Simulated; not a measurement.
## The stack of W2CF2 MXene under 2H-MoS2, upper layer turned by 180° between two gates

The cell holds 8 atoms: 2 F, 2 W, 1 C, 2 S and 1 Mo. Cell: a = 3.248 Å, b = 3.248 Å, c = 50.664 Å, α = 90.0°, β = 90.0°, γ = 120.0°. Regions: layer 1: W2CF2 MXene, 5 atoms (2 F, 2 W and 1 C); layer 2: 2H-MoS2, 3 atoms (2 S and 1 Mo). Vacuum lies along c.

```yaml
method: plane-wave DFT, PBE-D3(BJ), built-in PAW (and 1 further level or step)
program: unnamed code
settings_of_one_run: cutoff 420 eV, 30×30×1 k-mesh, Fermi-Dirac occupations, smearing width 0.02585 eV, 2 layers, stack of W2CF2 MXene under 2H-MoS2, upper layer turned by 180°, gates two, opposite, displacement field 0, PAW set soft 2, distance from the layer to a gate 6 Å
cost: 8 runs, 12 min in all on 4 threads of Intel Xeon Platinum 8488C (Sapphire Rapids), shared host (the runs of this entry)
notes: This run has no spin polarisation, although Mo can carry a moment. The program’s warnings: xc potential rough in thin density. The main runs have no spin polarisation; a magnetic state could lie lower and would change these results. Spin-orbit coupling is left out, which matters for the bands of elements this heavy. The MXene’s terminations sit over the metal atoms of its far layer; the site over carbon or nitrogen, which some compounds prefer, was not run.
gap_with_uncharged_gates: none
electrostatic_distance_between_the_gates: 11.2 Å
geometric_distance_between_the_gates: 22.3 Å
gap_at_4p34_v_nm: none
```

The stack has no gap, with or without a field of 4.3 V/nm. The layers screen the field: the voltage is that of a vacuum gap 11.1 Å narrower than the real distance.

[Logs are printed without paths, hosts, clocks, repeated set-up lines and the standing remarks that a program may print on its own settings, such as how far it seeks lower states.]

[Hosts, paths, dates, database ids (printed as entryN), source tags and the programs' standing remarks are cut or masked in the printed files.]

[Maps of the electrostatic potential energy from the program leave out the sawtooth potential of an applied field or a dipole correction, so their vacuum need not be flat; planar profiles and work functions include it.]
